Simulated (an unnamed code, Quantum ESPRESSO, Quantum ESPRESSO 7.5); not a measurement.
# Nb(110), 4 layers, one monolayer of Na on longbridge sites against a metal electrode

Wanted: the capacitance of Nb(110), 4 layers, one monolayer of Na on longbridge sites by the effective screening medium.

Main program and level: Quantum ESPRESSO 7.5; plane-wave DFT, PBE, GBRV ultrasoft pseudopotentials (geometry by the unnamed code with PAW datasets; geometry under PBE).

### 1. The starting structure

The cell holds 5 atoms: 4 Nb and 1 Na. Its edges and angles: a = 2.858 Å, b = 2.858 Å, c = 25.000 Å, α = 90.0°, β = 90.0°, γ = 70.5°. It derives from Nb. Vacuum lies along c.

### 2. Geometry from the unnamed code

A relaxation in the unnamed code fixes the structure of this slab for the runs on it.

File input.yaml:

```yaml
crystal:
  lattice:
    - [2.3334523779, -1.65, 0.0]
    - [2.3334523779, 1.65, 0.0]
    - [0.0, 0.0, 25.0003571337]
  atoms:
    - { symbol: Nb, position: [0.0, 0.0, 0.311995543] }
    - { symbol: Nb, position: [0.5, 0.5, 0.4053323048] }
    - { symbol: Nb, position: [0.0, 0.0, 0.4986690666] }
    - { symbol: Nb, position: [0.5, 0.5, 0.5920058283] }
    - { symbol: Na, position: [0.0, 0.0, 0.7063195486] }
kpoints:
  mp_grid: { grid: [10, 10, 1] }
hamiltonian:
  xc: pbe
scf:
  occupations: { method: fermi_dirac, width: 0.1 }
  convergence: { dr2_threshold: 1.0e-08 }
efield:
  axis: 3
  dipole_correction: true
  ramp_position: 0.97
  ramp_width: 0.04
relax:
  f_tol: 0.01
  constraints: [{ sites: [0, 1] }]
output:
  write_potential: true
  write_density: true
  volumetric_format: npy
```

The run is started by

```
$ dft run input.yaml --threads 4 --pin off --max-ram 8192MiB --backend cpu --events-out ev --progress --plain --runs-dir out
```

Numbers of over 12 decimals in the logs are rounded to 6 here.

Log:

```text
Engine: dft, aarch64-unknown-linux-gnu
Pseudopotentials: kind: paw
Pseudopotential: Nb, paw, valence charge 13, recommended cutoff 420 eV (normal), Nb.paw
Pseudopotential: Na, paw, valence charge 9, recommended cutoff 420 eV (normal), Na.paw
Functional definition: PBE
  parameter kappa = 0.804
  parameter beta = 0.066725
  exchange = pbe_x(kappa = kappa, mu = beta*pi^2/3)
  correlation = pbe_c(beta = beta)
Crystal: 5 atoms, lattice volume = 192.513 Å³
Basis set: ecut = 420 eV, 3769 PW (Γ), exchange–correlation on 40×40×360 points (8 copies of the dense FFT grid, shifted against one another)
Bands: 37, of which v1, the nominal top of the filled ones, is band 31 counted from 1 (30 counted from 0)
Symmetry: 4 space group operations
Space group: Cmm2 (ITA 35), of the structure as read, at distance tolerance 5.8e-5 Å
k-points: 31 of 100
Non-local potential: Nb, projectors of the file, l = 0: 3, l = 1: 2, l = 2: 2, l = 3: 1
Non-local potential: Na, projectors of the file, l = 0: 3, l = 1: 2, l = 2: 1
PAW form: soft (Blöchl's): semilocal exchange-correlation on the pseudo side does not see the compensation charge
PAW one-centre angular grid: Nb, 590 points (default); XC on 64 Gauss nodes
PAW one-centre angular grid: Na, 110 points (default); XC on 64 Gauss nodes
Initial density: superposition of atomic densities (neutral atoms: chi_scale 0, normalization atom), corrected by the library's trained network
Initial wavefunctions: pseudopotential atomic-orbital guess
Functional: x = pbe(κ = 0.804, μ = 0.219515), c = pbe(β = 0.066725)
SCF iter   1: F=—  HF=-19693.738791 eV  |F-HF|=—  |Δ(HF+E_count)|=         —  Δρ=9.78e-3  dr2=3.03e0  ethr=1.77e-3  p=0.076 e·Å  D=7.17e-2 V/Å  ΔV_dip=-1.79 eV  dr2_dipole=5.04e-1  V_vac-E_F(+/−)=3.15/4.95 eV  ⟨swp⟩=8.0  Hψ=5181  notcnv=0
efield: sawtooth ramp at fractional position 0.9700 (set: `efield.ramp_position`, or a place that a band, a saddle search or an elastic batch's reference lends), width 0.0400; the density the first Hamiltonian is built on has a dipole p = 0.076 e·Å; the dipole correction subtracts the counter field D = 7.17e-2 V/Å, which shifts the + side's vacuum level by -1.79 eV against the − side's; the planar-averaged density in the ramp window peaks in size at 1.9e-4 e/Å³
preconditioner: auto → LDOS  [metal: Δε(μ)=0.041 eV  Ē_g=3.338 eV  σ=0.100 eV  W_gap=0.10  n_scr=16 (ndim 8)  ℏωp=12.3 eV  f_vac=0.456  D(μ)=6.13/eV (n_scr^D=38)  β→1.0]
SCF iter   2: F=—  HF=-19693.618914 eV  |F-HF|=—  |Δ(HF+E_count)|=   1.20e-1  Δρ=2.64e-3  dr2=1.20e-1  ethr=1.77e-3  p=0.054 e·Å  D=5.05e-2 V/Å  ΔV_dip=-1.26 eV  dr2_dipole=2.65e-2  V_vac-E_F(+/−)=3.29/4.55 eV  ⟨swp⟩=2.1  Hψ=1538  notcnv=0
SCF iter   3: F=—  HF=-19693.620406 eV  |F-HF|=—  |Δ(HF+E_count)|=   1.49e-3  Δρ=8.58e-4  dr2=8.10e-3  ethr=1.96e-4  p=0.051 e·Å  D=4.75e-2 V/Å  ΔV_dip=-1.19 eV  dr2_dipole=2.70e-3  V_vac-E_F(+/−)=3.38/4.57 eV  ⟨swp⟩=2.0  Hψ=1289  notcnv=0
SCF iter   4: F=—  HF=-19693.619898 eV  |F-HF|=—  |Δ(HF+E_count)|=   5.07e-4  Δρ=3.79e-4  dr2=9.90e-4  ethr=1.33e-5  p=0.048 e·Å  D=4.50e-2 V/Å  ΔV_dip=-1.13 eV  dr2_dipole=4.07e-4  V_vac-E_F(+/−)=3.42/4.54 eV  ⟨swp⟩=2.0  Hψ=1608  notcnv=0
SCF iter   5: F=—  HF=-19693.619777 eV  |F-HF|=—  |Δ(HF+E_count)|=   1.21e-4  Δρ=8.32e-5  dr2=1.26e-4  ethr=1.62e-6  p=0.047 e·Å  D=4.40e-2 V/Å  ΔV_dip=-1.10 eV  dr2_dipole=2.15e-5  V_vac-E_F(+/−)=3.44/4.54 eV  ⟨swp⟩=2.0  Hψ=1622  notcnv=0
SCF iter   6: F=—  HF=-19693.619773 eV  |F-HF|=—  |Δ(HF+E_count)|=   3.67e-6  Δρ=3.35e-5  dr2=1.31e-5  ethr=2.07e-7  p=0.046 e·Å  D=4.35e-2 V/Å  ΔV_dip=-1.09 eV  dr2_dipole=3.44e-8  V_vac-E_F(+/−)=3.45/4.54 eV  ⟨swp⟩=2.0  Hψ=1474  notcnv=0
SCF iter   7: F=—  HF=-19693.619755 eV  |F-HF|=—  |Δ(HF+E_count)|=   1.78e-5  Δρ=1.24e-5  dr2=2.03e-6  ethr=2.14e-8  p=0.046 e·Å  D=4.32e-2 V/Å  ΔV_dip=-1.08 eV  dr2_dipole=7.30e-8  V_vac-E_F(+/−)=3.46/4.54 eV  ⟨swp⟩=2.0  Hψ=1526  notcnv=0
SCF iter   8: F=—  HF=-19693.619602 eV  |F-HF|=—  |Δ(HF+E_count)|=   1.54e-4  Δρ=7.53e-6  dr2=4.35e-7  ethr=3.32e-9  p=0.046 e·Å  D=4.30e-2 V/Å  ΔV_dip=-1.08 eV  dr2_dipole=1.19e-8  V_vac-E_F(+/−)=3.46/4.54 eV  ⟨swp⟩=2.1  Hψ=1470  notcnv=0
SCF iter   9: F=—  HF=-19693.619602 eV  |F-HF|=—  |Δ(HF+E_count)|=   1.63e-8  Δρ=1.99e-6  dr2=3.31e-8  ethr=7.13e-10  p=0.046 e·Å  D=4.29e-2 V/Å  ΔV_dip=-1.07 eV  dr2_dipole=2.77e-10  V_vac-E_F(+/−)=3.46/4.54 eV  ⟨swp⟩=2.1  Hψ=1554  notcnv=0
SCF iter  10: F=-19693.619602 eV  HF=-19693.619602 eV  |F-HF|=7.97e-9  |Δ(HF+E_count)|=   1.37e-8  Δρ=8.65e-7  dr2=5.87e-9  ethr=1.64e-11  p=0.046 e·Å  D=4.29e-2 V/Å  ΔV_dip=-1.07 eV  dr2_dipole=2.70e-9  V_vac-E_F(+/−)=3.46/4.54 eV  ⟨swp⟩=10.0  Hψ=7925  notcnv=0
WARN: efield: at this solve's end the planar-averaged density reaches 1.41e-5 e/Å³ inside the ramp window [0.9300, 0.0500] (bound 1e-5 e/Å³), and -5.91e-6 e/Å³ on another of its planes; the window's nearer edge stands 5.59 Å from this solve's nearest atom along the axis. Its work functions, free energy, forces, stress, dipole, levels and responses can be off, and this figure does not tell by how much. A short vacuum, a low `basis.ecutwfc` or `basis.ecutrho_ratio` and negative occupations (`scf.occupations.method`) can put density there. See the manual's quickstart, § The vacuum guard
SCF 1 converged in 10 iterations: F = -19693.619602 eV  dr2 = 5.87e-9
  greatest PAW one-centre occupation: 0.999 electrons in one spin orbital (limit 2), on the Na atom at site 4 (counted from 0), in its partial waves of l = 0
relax step   1: F+E_penalty+E_count = -19693.61960154 eV  Δ(F+E_penalty+E_count) = +0.000e0 eV  max|allowed force component| = 2.899e-1 eV/Å  Δτ_max = 0.0000 Å  (10 SCF iters, accepted)
Initial density: handed on by an earlier stage of this run
Initial wavefunctions: those handed on with the density
iter 1 solved again at ethr=4.84e-4 eV; its pass at ethr=3.10e-3 eV (dr2=2.95e-1 eV) is discarded
SCF iter   1: F=—  HF=-19693.644890 eV  |F-HF|=—  |Δ(HF+E_count)|=         —  Δρ=5.17e-3  dr2=2.41e-1  ethr=4.84e-4  p=0.046 e·Å  D=4.29e-2 V/Å  ΔV_dip=-1.07 eV  dr2_dipole=6.63e-4  V_vac-E_F(+/−)=3.47/4.54 eV  ⟨swp⟩=1.1  Hψ=3934  notcnv=0
[...]
SCF iter   8: F=—  HF=-19693.630493 eV  |F-HF|=—  |Δ(HF+E_count)|=   2.22e-8  Δρ=1.57e-6  dr2=4.14e-8  ethr=4.23e-10  p=0.044 e·Å  D=4.16e-2 V/Å  ΔV_dip=-1.04 eV  dr2_dipole=2.18e-8  V_vac-E_F(+/−)=3.49/4.53 eV  ⟨swp⟩=2.6  Hψ=2137  notcnv=0
SCF iter   9: F=-19693.630493 eV  HF=-19693.630493 eV  |F-HF|=3.60e-9  |Δ(HF+E_count)|=   3.35e-9  Δρ=5.01e-7  dr2=2.82e-9  ethr=1.64e-11  p=0.044 e·Å  D=4.16e-2 V/Å  ΔV_dip=-1.04 eV  dr2_dipole=1.22e-9  V_vac-E_F(+/−)=3.49/4.53 eV  ⟨swp⟩=9.2  Hψ=7608  notcnv=0
WARN: efield: at this solve's end the planar-averaged density reaches 1.86e-5 e/Å³ inside the ramp window [0.9300, 0.0500] (bound 1e-5 e/Å³); by the running means of the window's planes the mean density over a ramp is at most 1.52e-5 e/Å³, which is held to the bound (the quickstart, § The vacuum guard, A window that rings); the window's nearer edge stands 5.56 Å from this solve's nearest atom along the axis. Its work [...]
SCF 3 converged in 9 iterations: F = -19693.630493 eV  dr2 = 2.82e-9
relax step   3: F+E_penalty+E_count = -19693.63049343 eV  Δ(F+E_penalty+E_count) = -8.099e-3 eV  max|allowed force component| = 1.390e-2 eV/Å  Δτ_max = 0.0575 Å  (9 SCF iters, accepted)
[...]
relax step   4: F+E_penalty+E_count = -19693.63051591 eV  Δ(F+E_penalty+E_count) = -2.248e-5 eV  max|allowed force component| = 1.660e-2 eV/Å  Δτ_max = 0.0072 Å  (7 SCF iters, accepted)
SCF iter   1: F=—  HF=-19693.630766 eV  |F-HF|=—  |Δ(HF+E_count)|=         —  Δρ=3.67e-4  dr2=2.53e-3  ethr=1.36e-4  p=0.044 e·Å  D=4.15e-2 V/Å  ΔV_dip=-1.04 eV  dr2_dipole=5.07e-4  V_vac-E_F(+/−)=3.49/4.53 eV  ⟨swp⟩=1.9  Hψ=1735  notcnv=0
efield: sawtooth ramp at fractional position 0.9700 (set: `efield.ramp_position`, or a place that a band, a saddle search or an elastic batch's reference lends), width 0.0400; the density the first Hamiltonian is built on has a dipole p = 0.044 e·Å; the dipole correction subtracts the counter field D = 4.15e-2 V/Å, which shifts the + side's vacuum level by -1.04 eV against the − side's; the planar-averaged density in the ramp window peaks in size at 1.9e-5 e/Å³
preconditioner: auto → LDOS  [metal: Δε(μ)=0.022 eV  Ē_g=3.314 eV  σ=0.100 eV  W_gap=0.06  n_scr=16 (ndim 8)  ℏωp=12.3 eV  f_vac=0.454  D(μ)=6.35/eV (n_scr^D=38)  β→1.0]
SCF iter   2: F=—  HF=-19693.630722 eV  |F-HF|=—  |Δ(HF+E_count)|=   4.35e-5  Δρ=7.99e-5  dr2=8.49e-5  ethr=4.15e-6  p=0.044 e·Å  D=4.15e-2 V/Å  ΔV_dip=-1.04 eV  dr2_dipole=3.80e-5  V_vac-E_F(+/−)=3.50/4.53 eV  ⟨swp⟩=1.2  Hψ=1400  notcnv=0
SCF iter   3: F=—  HF=-19693.630724 eV  |F-HF|=—  |Δ(HF+E_count)|=   1.25e-6  Δρ=5.11e-5  dr2=1.14e-5  ethr=1.39e-7  p=0.044 e·Å  D=4.14e-2 V/Å  ΔV_dip=-1.04 eV  dr2_dipole=2.40e-6  V_vac-E_F(+/−)=3.49/4.53 eV  ⟨swp⟩=2.5  Hψ=1918  notcnv=0
SCF iter   4: F=—  HF=-19693.630722 eV  |F-HF|=—  |Δ(HF+E_count)|=   1.94e-6  Δρ=8.07e-6  dr2=3.14e-7  ethr=1.86e-8  p=0.044 e·Å  D=4.14e-2 V/Å  ΔV_dip=-1.04 eV  dr2_dipole=1.59e-8  V_vac-E_F(+/−)=3.49/4.53 eV  ⟨swp⟩=2.0  Hψ=1912  notcnv=0
SCF iter   5: F=—  HF=-19693.630568 eV  |F-HF|=—  |Δ(HF+E_count)|=   1.53e-4  Δρ=2.73e-6  dr2=3.82e-8  ethr=5.14e-10  p=0.044 e·Å  D=4.15e-2 V/Å  ΔV_dip=-1.04 eV  dr2_dipole=8.54e-10  V_vac-E_F(+/−)=3.49/4.53 eV  ⟨swp⟩=3.3  Hψ=2153  notcnv=0
SCF iter   6: F=-19693.630568 eV  HF=-19693.630568 eV  |F-HF|=8.71e-9  |Δ(HF+E_count)|=   5.89e-9  Δρ=1.01e-6  dr2=6.56e-9  ethr=1.64e-11  p=0.044 e·Å  D=4.15e-2 V/Å  ΔV_dip=-1.04 eV  dr2_dipole=3.71e-9  V_vac-E_F(+/−)=3.49/4.53 eV  ⟨swp⟩=9.5  Hψ=7818  notcnv=0
WARN: efield: at this solve's end the planar-averaged density reaches 1.95e-5 e/Å³ inside the ramp window [0.9300, 0.0500] (bound 1e-5 e/Å³); by the running means of the window's planes the mean density over a ramp is at most 1.54e-5 e/Å³, which is held to the bound (the quickstart, § The vacuum guard, A window that rings); the window's nearer edge stands 5.55 Å from this solve's nearest atom along the axis. Its work [...]
SCF 5 converged in 6 iterations: F = -19693.630568 eV  dr2 = 6.56e-9
relax step   5: F+E_penalty+E_count = -19693.63056837 eV  Δ(F+E_penalty+E_count) = -5.246e-5 eV  max|allowed force component| = 6.683e-4 eV/Å  Δτ_max = 0.0062 Å  (6 SCF iters, accepted)
NSCF: frozen V_eff on 31 k-points
the band table was solved once a step of the walk had ended and its energy, with any forces and stress, was formed, with the checks that follow a solve (5163 applications of the Hamiltonian). They found nothing against the state; the energy, forces and stress were not computed again (output.eigenvalues in the input reference)
WARN: The output density's exchange-correlation potential varies sharply where the density is thin. Do not read a vacuum level from v_tot or v_xc, or from such a field of the output density. On a cell that repeats whose density bears no net charge and no dipole along the vacuum's axis use v_es (v_loc + v_h of the components); under efield.dipole_correction with no amplitude use v_es + v_field, which holds any externa [...]
SCF converged after 6 iterations
Free energy (F): -19693.630568 eV
Harris-Foulkes:  -19693.630568 eV  (|F-HF|=8.71e-9)
Internal energy: -19693.422674 eV  (E = F + TS)
E sigma→0 (E₀):  -19693.526621 eV
Entropy (-TS):   -0.207894 eV (-41.579 meV/atom)
Fermi energy:    5.281751 eV
Dipole field:    D = 0.041536 V/Å  (p = 0.044190 e·Å, saw-weighted, corrected)
Work function:   Φ+ = 3.4932 eV   Φ− = 4.5319 eV
Levels:          The Fermi level and band energies are counted from a zero that moves with the ramp; work functions are not
Vacuum region:   at the solve's end the planar-averaged density reaches 1.95e-5 e/Å³ inside the ramp window [0.9300, 0.0500] (bound 1e-5 e/Å³); by the running means of the window's planes the mean density over a ramp is at most 1.54e-5 e/Å³, which is held to the bound (the quickstart, § The vacuum guard, A window that rings)
--- Per-component energies (eV) ---
  E_band       = -1134.643765
  E_kinetic    = 1697.026538
  E_local      = -57546.315036  (includes V_loc(G=0)·N_el)
  E_nonlocal   = 596.879374
  E_hartree    = 27743.670409
  E_xc         = -738.884504
  E_vxc        = -898.865076  (∫ρ·V_xc dr)
  E_paw        = -12557.071276  (= ΣΔE_a)
  E_vpaw       = -470.731212  (= ΣTr[D̂ρ^β])
  E_aug_tail   = -0.000006  (compensation charges beyond the density's cutoff)
  E_efield     = 0.000918  (sawtooth field / dipole correction)
  E_vefield    = 0.031156  (∫n·V_field dr)
  E_ewald      = 21111.270908
  E_smearing   = -0.207894  (= −TS)
  E_closure    = 0.000000  (closes the sum)
  Σ components = -19693.630568   (vs F -19693.630568, Δ=0.00e0)
--- Forces (eV/Å), atoms counted from 1 ---
  atom   1  Nb     0.00000000     0.00000000     0.34463518
  atom   2  Nb     0.00000000     0.00000000    -0.34617616
  atom   3  Nb     0.00000000     0.00000000     0.00055161
  atom   4  Nb     0.00000000     0.00000000     0.00032869
  atom   5  Na     0.00000000     0.00000000     0.00066828
  max |Σ_I F_I| component: 7.59e-6 eV/Å
--- Band table (eV; the first three rows and the last of 31) ---
  k-point 0: bands = [... 27 lower, 4.7315, 4.7917, 4.9260, 5.3420, 5.4560, 5.8010, 5.9414, 6.7769, ... 2 higher]
  k-point 1: bands = [... 27 lower, 4.7144, 4.7520, 4.9164, 5.2390, 5.4391, 5.6231, 6.0089, 6.2972, ... 2 higher]
  k-point 2: bands = [... 27 lower, 4.5272, 4.6505, 4.8462, 4.9337, 5.0588, 5.4063, 6.2103, 6.4288, ... 2 higher]
  k-point 30: bands = [... 27 lower, 4.5046, 5.1628, 6.5396, 6.8184, 7.2660, 7.3855, 7.8394, 7.9848, ... 2 higher]
--- Relaxed structure (5 steps of the walk, 5 accepted, 0 SCFs on fresh bases) ---
  F+E_penalty+E_count = -19693.63056837 eV   max|allowed force component| = 6.683e-4 eV/Å
  atoms:
    - { symbol: Nb, position: [0.0, 0.0, 0.311995543] }
    - { symbol: Nb, position: [0.5, 0.5, 0.4053323048] }
    - { symbol: Nb, position: [0.0, 0.0, 0.499494] }
    - { symbol: Nb, position: [0.5, 0.5, 0.590216] }
    - { symbol: Na, position: [0.0, 0.0, 0.707808] }
```

The job ended after 24 s (4 threads of Arm Neoverse V1, shared host; peak memory 0.55 GiB; 92 s of CPU time).

Relaxation path:

```
step  energy less that of the first step (eV)  largest force component (eV/Å)
   1                                   0.0000                          0.2899
   2                                  -0.0028                          0.2684
   3                                  -0.0109                          0.0139
   4                                  -0.0109                          0.0166
   5                                  -0.0110                          0.0007
```

The atoms that moved most (Å):

```
atom     dx     dy      dz  length
 Nb4  0.000  0.000  -0.045   0.045
 Na5  0.000  0.000   0.037   0.037
 Nb3  0.000  0.000   0.021   0.021
```

The relaxed structure:

```cif
data_structure
_symmetry_space_group_name_H-M 'P 1'
_symmetry_Int_Tables_number 1
_cell_length_a 2.8579
_cell_length_b 2.8579
_cell_length_c 25.0004
_cell_angle_alpha 90.000
_cell_angle_beta 90.000
_cell_angle_gamma 70.529
_cell_volume 192.51
loop_
_atom_site_label
_atom_site_type_symbol
_atom_site_fract_x
_atom_site_fract_y
_atom_site_fract_z
_atom_site_occupancy
Nb1 Nb 0.00000 0.00000 0.31200 1
Nb2 Nb 0.50000 0.50000 0.40533 1
Nb3 Nb 0.00000 0.00000 0.49949 1
Nb4 Nb 0.50000 0.50000 0.59022 1
Na5 Na 0.00000 0.00000 0.70781 1
```

The relaxation lowers the energy by 2 meV an atom. Held were the atoms numbered 1 and 2; the forces quoted are those on the free ones.

This step gave:

- free energy: -19693.6306 eV
- energy at zero smearing: -19693.5266 eV
- smearing term TS: 0.2079 eV
- Fermi energy: 5.282 eV
- symmetry operations: 4
- work function of the upper face: 3.493 eV
- work function of the lower face: 4.532 eV
- dipole along the normal: 0.04419 e·Å

[end of part 1 of 6]

[Logs are printed without paths, hosts, clocks, repeated set-up lines and the standing remarks that a program may print on its own settings, such as how far it seeks lower states.]

[Hosts, paths, dates, database ids (printed as entryN), source tags and the programs' standing remarks are cut or masked in the printed files.]

[Maps of the electrostatic potential energy from the unnamed code leave out the sawtooth potential of an applied field or a dipole correction, so their vacuum need not be flat; planar profiles and work functions include it.]
